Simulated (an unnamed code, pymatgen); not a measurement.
**Powder indexing, worked**

The list is the powder pattern of one crystalline phase, taken with neutrons of λ = 1.1545 Å. It contains Ni, S and H. Its calculated density is 2.76 g/cm³.

Simulated with pymatgen: kinematic powder neutron diffraction, constant wavelength, bound coherent scattering lengths of natural elements, Lorentz factor 1/(sin² θ cos θ), nuclear scattering alone; no thermal factor. In this Laue class inequivalent planes fall at the same angle; a line is named by one strong member, which may differ between radiations. Listed are lines of intensity 2 or more between 1° and 65°.

```tsv
2θ (°)	d (Å)	I
10.397	6.3712	100.0
20.826	3.1938	27.6
20.880	3.1856	2.0
23.329	2.8552	13.4
29.658	2.2555	60.2
36.486	1.8440	5.5
38.040	1.7713	48.9
38.102	1.7685	37.3
42.382	1.5969	7.3
42.411	1.5959	3.2
42.496	1.5928	4.8
43.760	1.5490	4.2
47.701	1.4276	25.5
47.780	1.4254	5.9
53.779	1.2763	20.6
57.135	1.2072	8.8
57.227	1.2054	17.5
58.248	1.1861	5.2
58.384	1.1835	9.5
61.511	1.1288	33.9
61.576	1.1277	3.9
```

Q: What are the crystal system, the lattice parameters and the possible space groups?

The lines index on hexagonal axes, where 1/d² = 4(h² + hk + k²)/(3a²) + l²/c². Least squares over the listed lines gives 4/(3a²) = 0.098035 and 1/c² = 0.024635 Å⁻².

```
2θ (°)  1/d² obs  hkl  1/d² calc
10.397   0.02464  001    0.02463
20.826   0.09804  100    0.09804
20.880   0.09854  002    0.09854
23.329   0.12267  101    0.12267
29.658   0.19658  012    0.19657
36.486   0.29410  110    0.29411
38.040   0.31874  111    0.31874
38.102   0.31974  103    0.31975
42.382   0.39214  200    0.39214
42.411   0.39265  112    0.39264
42.496   0.39415  004    0.39416
43.760   0.41678  201    0.41677
47.701   0.49067  202    0.49068
47.780   0.49220  104    0.49219
53.779   0.61386  023    0.61385
57.135   0.68625  210    0.68625
57.227   0.68827  114    0.68826
58.248   0.71088  211    0.71088
58.384   0.71391  105    0.71391
61.511   0.78479  122    0.78478
61.576   0.78628  024    0.78630
```

Cell: a = 3.6879 Å, c = 6.3712 Å; volume 75.0 Å³.

In the true structure no condition holds for general hkl: the lattice is primitive. The space group sets no further condition on zones or rows. Absences alone leave P3, P-3, P312, P321, P3m1, P31m, P-31m, P-3m1, P6, P-6, P6/m, P622, P6mm, P-6m2, P-62m and P6/mmm; intensities must choose among them.

The cell's mass is ρV/1.6605 = 125 u, which 1 × NiH2S2 (124.84 u each) matches.

Structure used (NiH2S2, P-3m1 (no. 164)):

```csv
site,atom,x,y,z
1a,Ni,0,0,0
2d,S,2/3,1/3,0.8223
2d,H,2/3,1/3,0.6087
```

The structure is made up (other elements in a known structure type) and was relaxed with DFT (PBE) in that symmetry; it need not be stable.

Run times and hardware (NiH2S2), all on 4 threads of Arm Neoverse V2, shared host:

| program | run | level | atoms | k-mesh | cutoff | wall time |
| --- | --- | --- | --- | --- | --- | --- |
| pymatgen | neutron powder pattern | – | – | – | – | 1.2 s |
| unnamed code | cell relaxation | PBE, spin-polarised | 5 | 8×8×5 | 420 eV | 23 s |

[Logs are printed without paths, hosts, clocks, repeated set-up lines and the standing remarks that a program may print on its own settings, such as how far it seeks lower states.]

[A formula made up here can match a known compound.]
